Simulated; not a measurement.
Related calculations, starting from MoSO (2H monolayer (Janus)).

The cell holds 3 atoms: 1 Mo, 1 O and 1 S. Cell: a = 3.000 Å, b = 3.000 Å, c = 28.800 Å, α = 90.0°, β = 90.0°, γ = 120.0°. Vacuum lies along c.

```xyz
3
Lattice="3.0000 0.0000 0.0000 -1.5000 2.5981 0.0000 0.0000 0.0000 28.8000" Properties=species:S:1:pos:R:3
Mo    0.0000    1.7321   14.6400
O     1.5000    0.8660   15.7888
S     1.5000    0.8660   13.0112
```

The structure was relaxed with PBE. The runs that relaxed it are not among those shown.

G0W0 on PBE, 6×6×1 mesh, PAW set soft_1 files, bands and screening cutoff raised together. Program: an electronic-structure code.

```
              run  1000 / bands  G0W0 gap (eV)
812 bands, 135 eV         1.232          1.900
 215 bands, 54 eV         4.651          1.913
  84 bands, 27 eV          11.9          2.120
```

Q: Fit the values against 1000 / bands by a straight line and predict the withheld run, 448 bands, 90 eV (1000 / bands = 2.232). How good is the prediction?

Least squares: the means are x = 5.929 and y = 1.978 eV; Σ(x − x̄)(y − ȳ) = 1.299 and Σ(x − x̄)² = 59.41, so the slope is 0.02186.

G0W0: 1.848 +0.0219 x eV, with an r.m.s. residual of 0.026 eV. It predicts 1.897 eV; the run gave 1.880 eV, a miss of −0.017 eV, 7 % of the range of the series. The prediction is good.

With all rows in place the slope between neighbours lies between -0.01986 and +0.02852, so the series is no line and its intercept is not to be trusted.

Limits: not at the basis limit; coarse mesh for a sheet; no spin-orbit coupling.

Measured cost of this study's runs, whether or not they are used above (G0W0, PBE, MoSO, 3 atoms, k-mesh 6×6×1, cutoff 420 eV, contour deformation), all on 4 threads of Arm Neoverse V2, shared host:

| empty bands | screening cutoff | wall time |
| --- | --- | --- |
| 435 | 90 eV | 2.7 min |
| 202 | 54 eV | 34 s |
| 71 | 27 eV | 11 s |
| 799 | 135 eV | 10 min |

[Paths, hosts, dates, memory and timing lines, banners, echoed tables and standing remarks are left out of the program output.]

[Logs are printed without paths, hosts, clocks, repeated set-up lines and the standing remarks that a program may print on its own settings, such as how far it seeks lower states.]

[Runs of the session that timed out or met a known fault of the program may be left out.]

[Cells called generated may have been cut or substituted from an entry of the Crystallography Open Database or the Materials Project.]

[Hosts, paths, dates, database ids (printed as entryN), source tags and the programs' standing remarks are cut or masked in the printed files.]
